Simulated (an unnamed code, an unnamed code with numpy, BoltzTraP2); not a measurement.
# CsH (invented, started as zincblende): deformation potentials from strained cells, part 2 of 2

What does a small strain do to the gap and valleys of CsH (invented, started as zincblende)? The cell was relaxed beforehand at this level; its volume lies 15.9 % over that of the starting entry.

unnamed code; DFT PBE, scalar-relativistic, plane waves, PAW.

So far. Step 6 (Strained cell: along z, +0.5 %): At this level the gap is 2.87 eV on the k-mesh of the self-consistent run, which can miss the band edges. Step 7 (Strained cell: along z, -0.5 %): The run ends at a pressure of 0.03 GPa.

### Step 8. Strained cell: shear along [111], +0.5 %

A shear along [111] gives the trigonal potential and C44. The ions follow it, since the sublattices can shift against each other.

The cell differs from the one that the last finished run ended in (a 4.938 → 4.975 Å, b 4.938 → 4.975 Å, c 4.950 → 4.975 Å, α 59.9 → 59.3°, β 59.9 → 59.3°, γ 60.2 → 59.3°).

Input file input.yaml:

```yaml
crystal:
  lattice:
    - [0.035000905, 3.517590951, 3.517590951]
    - [3.517590951, 0.035000905, 3.517590951]
    - [3.517590951, 3.517590951, 0.035000905]
  atoms:
    - { symbol: Cs, position: [0.0, 0.0, 0.0] }
    - { symbol: H, position: [0.75, 0.75, 0.75] }
kpoints:
  mp_grid: { grid: [4, 4, 4] }
hamiltonian:
  xc: pbe
scf:
  occupations: { method: gaussian, width: 0.01 }
  n_extra_bands: 6
output:
  forces: true
  stress: true
  eigenvalues: true
  eigenstates:
    kpoints:
      - [0.0, 0.5, 0.5]
      - [0.5, 0.0, 0.5]
      - [0.5, 0.5, 0.0]
      - [-0.25, 0.5, 0.25]
      - [0.5, -0.25, 0.25]
      - [-0.25, 0.25, 0.5]
  write_potential: true
  volumetric_format: npy
relax:
  adjacent_minimum: "off"
  f_tol: 0.002
  max_steps: 30
```

The run is started by

```console
$ dft run input.yaml --threads 2 --pin off --max-ram 5120MiB --backend cpu --events-out ev --progress --plain --runs-dir out
```

Numbers of over 12 decimals in the logs are rounded to 6 here.

Log:

```text
[...]
k-point 12: bands = [... 1 lower, -6.7837, -6.4433, -6.4433, 1.1160, 4.9645, 6.4403, 6.4403, 7.7143, ... 2 higher]
--- Relaxed structure (3 steps of the walk, 3 accepted, 0 SCFs on fresh bases) ---
  F+E_penalty+E_count = -5686.84810418 eV   max|allowed force component| = 1.856e-4 eV/Å
  atoms:
    - { symbol: Cs, position: [-0.000876788, -0.000876788, -0.000876788] }
    - { symbol: H, position: [0.750877, 0.750877, 0.750877] }
[key lines of the parts left out:]
SCF converged after 4 iterations
Free energy (F): -5686.848104 eV
Fermi energy:    2.836420 eV
P = ⅓ Tr σ = 0.0013 GPa (0.013 kbar)
```

The job ended after 4.9 s (2 threads of Arm Neoverse N1, shared host; peak memory 0.32 GiB).

From the run's Fermi level; bands 1 to 5 are filled. Levels at the listed points:

```csv
k1,k2,k3,band 3 (eV),band 4 (eV),band 5 (eV),band 6 (eV),band 7 (eV),band 8 (eV)
0,0.5,0.5,-9.368,-9.361,-1.474,1.437,2.892,6.021
0.5,0,0.5,-9.368,-9.361,-1.474,1.437,2.892,6.021
0.5,0.5,0,-9.368,-9.361,-1.474,1.437,2.892,6.021
-0.25,0.5,0.25,-9.466,-9.37,-1.437,2.102,2.819,3.688
0.5,-0.25,0.25,-9.466,-9.37,-1.437,2.102,2.819,3.688
-0.25,0.25,0.5,-9.466,-9.37,-1.437,2.102,2.819,3.688
```

### Step 9. Strained cell: shear along [111], -0.5 %

The opposite sign, so that central differences cancel the even orders.

The cell differs from the one that the last finished run ended in (a 4.975 → 4.925 Å, b 4.975 → 4.925 Å, c 4.975 → 4.925 Å, α 59.3 → 60.7°, β 59.3 → 60.7°, γ 59.3 → 60.7°).

input.yaml, as its differences from that of step 8:

```diff
@@ -2,5 +2,5 @@
   lattice:
-    - [0.035000905, 3.517590951, 3.517590951]
-    - [3.517590951, 0.035000905, 3.517590951]
-    - [3.517590951, 3.517590951, 0.035000905]
+    - [-0.035000905, 3.482590046, 3.482590046]
+    - [3.482590046, -0.035000905, 3.482590046]
+    - [3.482590046, 3.482590046, -0.035000905]
   atoms:
```

Log:

```text
[...]
Crystal: 2 atoms, lattice volume = 85.750 Å³
Basis set: ecut = 420 eV, 1669 PW (Γ), exchange–correlation on 72×72×72 points (8 copies of the dense FFT grid, shifted against one another)
Bands: 11, of which v1, the nominal top of the filled ones, is band 5 counted from 1 (4 counted from 0)
Symmetry: 6 space group operations
[...]
k-point 12: bands = [... 1 lower, -6.7983, -6.4534, -6.4534, 1.1058, 5.0922, 6.3811, 6.3811, 7.6524, ... 2 higher]
--- Relaxed structure (3 steps of the walk, 3 accepted, 0 SCFs on fresh bases) ---
  F+E_penalty+E_count = -5686.84811088 eV   max|allowed force component| = 6.233e-5 eV/Å
  atoms:
    - { symbol: Cs, position: [0.000943462, 0.000943462, 0.000943462] }
    - { symbol: H, position: [0.749057, 0.749057, 0.749057] }
[key lines of the parts left out:]
SCF converged after 4 iterations
Free energy (F): -5686.848111 eV
Fermi energy:    2.836422 eV
P = ⅓ Tr σ = 0.0012 GPa (0.012 kbar)
```

Elapsed: 4.8 s, on 2 threads; peak memory 0.32 GiB; 9.1 s of CPU time.

From the run's Fermi level; bands 1 to 5 are filled. Levels at the listed points:

```csv
k1,k2,k3,band 3 (eV),band 4 (eV),band 5 (eV),band 6 (eV),band 7 (eV),band 8 (eV)
0,0.5,0.5,-9.368,-9.361,-1.474,1.437,2.892,6.02
0.5,0,0.5,-9.368,-9.361,-1.474,1.437,2.892,6.02
0.5,0.5,0,-9.368,-9.361,-1.474,1.437,2.892,6.02
-0.25,0.5,0.25,-9.466,-9.37,-1.437,2.102,2.819,3.688
0.5,-0.25,0.25,-9.466,-9.37,-1.437,2.102,2.819,3.688
-0.25,0.25,0.5,-9.466,-9.37,-1.437,2.102,2.819,3.688
```

### Step 10. Deformation potentials

Levels of different cells share no zero. Differences between bands need none; single edges are taken against the potential at the nuclei and a deep semicore band.

This step: DFT PBE, scalar-relativistic, plane waves, PAW (unnamed code with numpy post-processing).

Numbers from this step:

| Item | Value |
| --- | --- |
| bulk modulus | 6.5 GPa |
| conduction volume potential | 1.821 eV, from the deepest semicore band |
| valence volume potential | 1.228 eV, from the deepest semicore band |
| C11 | 7.3 GPa |
| C12 | 6 GPa |
| C44 | 3.1 GPa |
| Ξu of the X valleys | -1.192 eV, Herring-Vogt Xi_u of that conduction valley |
| volume deformation potential of the gap | 0.593 eV, dE_gap/dlnV |
| pressure coefficient of the gap | -91.8 meV/GPa |

Central differences at +-0.005; hydro per unit volume strain; trig: xy = yz = xz; mean over a degenerate set; potential at the nuclei: smooth potential under a Gaussian of 0.2 Å, mean over atoms; neither reference gives absolute potentials. Deformation, by row:

```csv
strain,band,point,kx (Å⁻¹),ky (Å⁻¹),kz (Å⁻¹),"dE/d(strain), from the electrostatic potential at the nuclei (eV)",the same from the deepest semicore band (eV),lowest branch less the mean (eV),highest branch less the mean (eV)
hydro,conduction,X,-0.898,0,0,1.538,1.821,-,-
hydro,valence,W,-0.898,-0.449,0,0.945,1.228,-,-
zz,conduction,X,-0.898,0,0,1.94,2.217,-,-
zz,conduction,X,0,0,-0.898,0.747,1.025,-,-
zz,valence,W,-0.898,-0.449,0,1.046,1.324,-,-
zz,valence,W,-0.898,0,-0.449,0.75,1.027,-,-
trig,conduction,X,-0.898,0,0,-0.003,-0.005,-,-
trig,valence,W,-0.898,-0.449,0,0.003,0.002,-,-
```

One per cent more volume, by uniform scaling, moves the gap of 2.87 eV by +6 meV.

### Step 11. Summary of results

```json
{"bulk modulus": "6.5 GPa", "conduction volume potential": "1.821 eV, from the deepest semicore band", "valence volume potential": "1.228 eV, from the deepest semicore band", "C11": "7.3 GPa", "C12": "6 GPa", "C44": "3.1 GPa", "Ξu of the X valleys": "-1.192 eV, Herring-Vogt Xi_u of that conduction valley", "volume deformation potential of the gap": "0.593 eV, dE_gap/dlnV", "pressure coefficient of the gap": "-91.8 meV/GPa"}
```

What this shows: The gap changes by 0.59 eV per unit of uniform volume strain, and by -92 meV per GPa of hydrostatic pressure. Uniform shrinking of the cell narrows the gap. A stretch along a cube axis splits the equivalent conduction valleys, which repopulates them and changes the conductivity mass. Differences between bands need no reference. Shifts of a single edge depend on the reference, and neither one used here is absolute. Spin–orbit coupling is left out, which can shift and split bands of the heavier elements. The structure was built on a prototype and is not known to exist; its stability against other structures was not tested.

[Launcher and loader lines and one remark on files are left out of these logs.]

[Logs are printed without paths, hosts, clocks, repeated set-up lines and the standing remarks that a program may print on its own settings, such as how far it seeks lower states.]

[Hosts, paths, dates, database ids (printed as entryN), source tags and the programs' standing remarks are cut or masked in the printed files.]
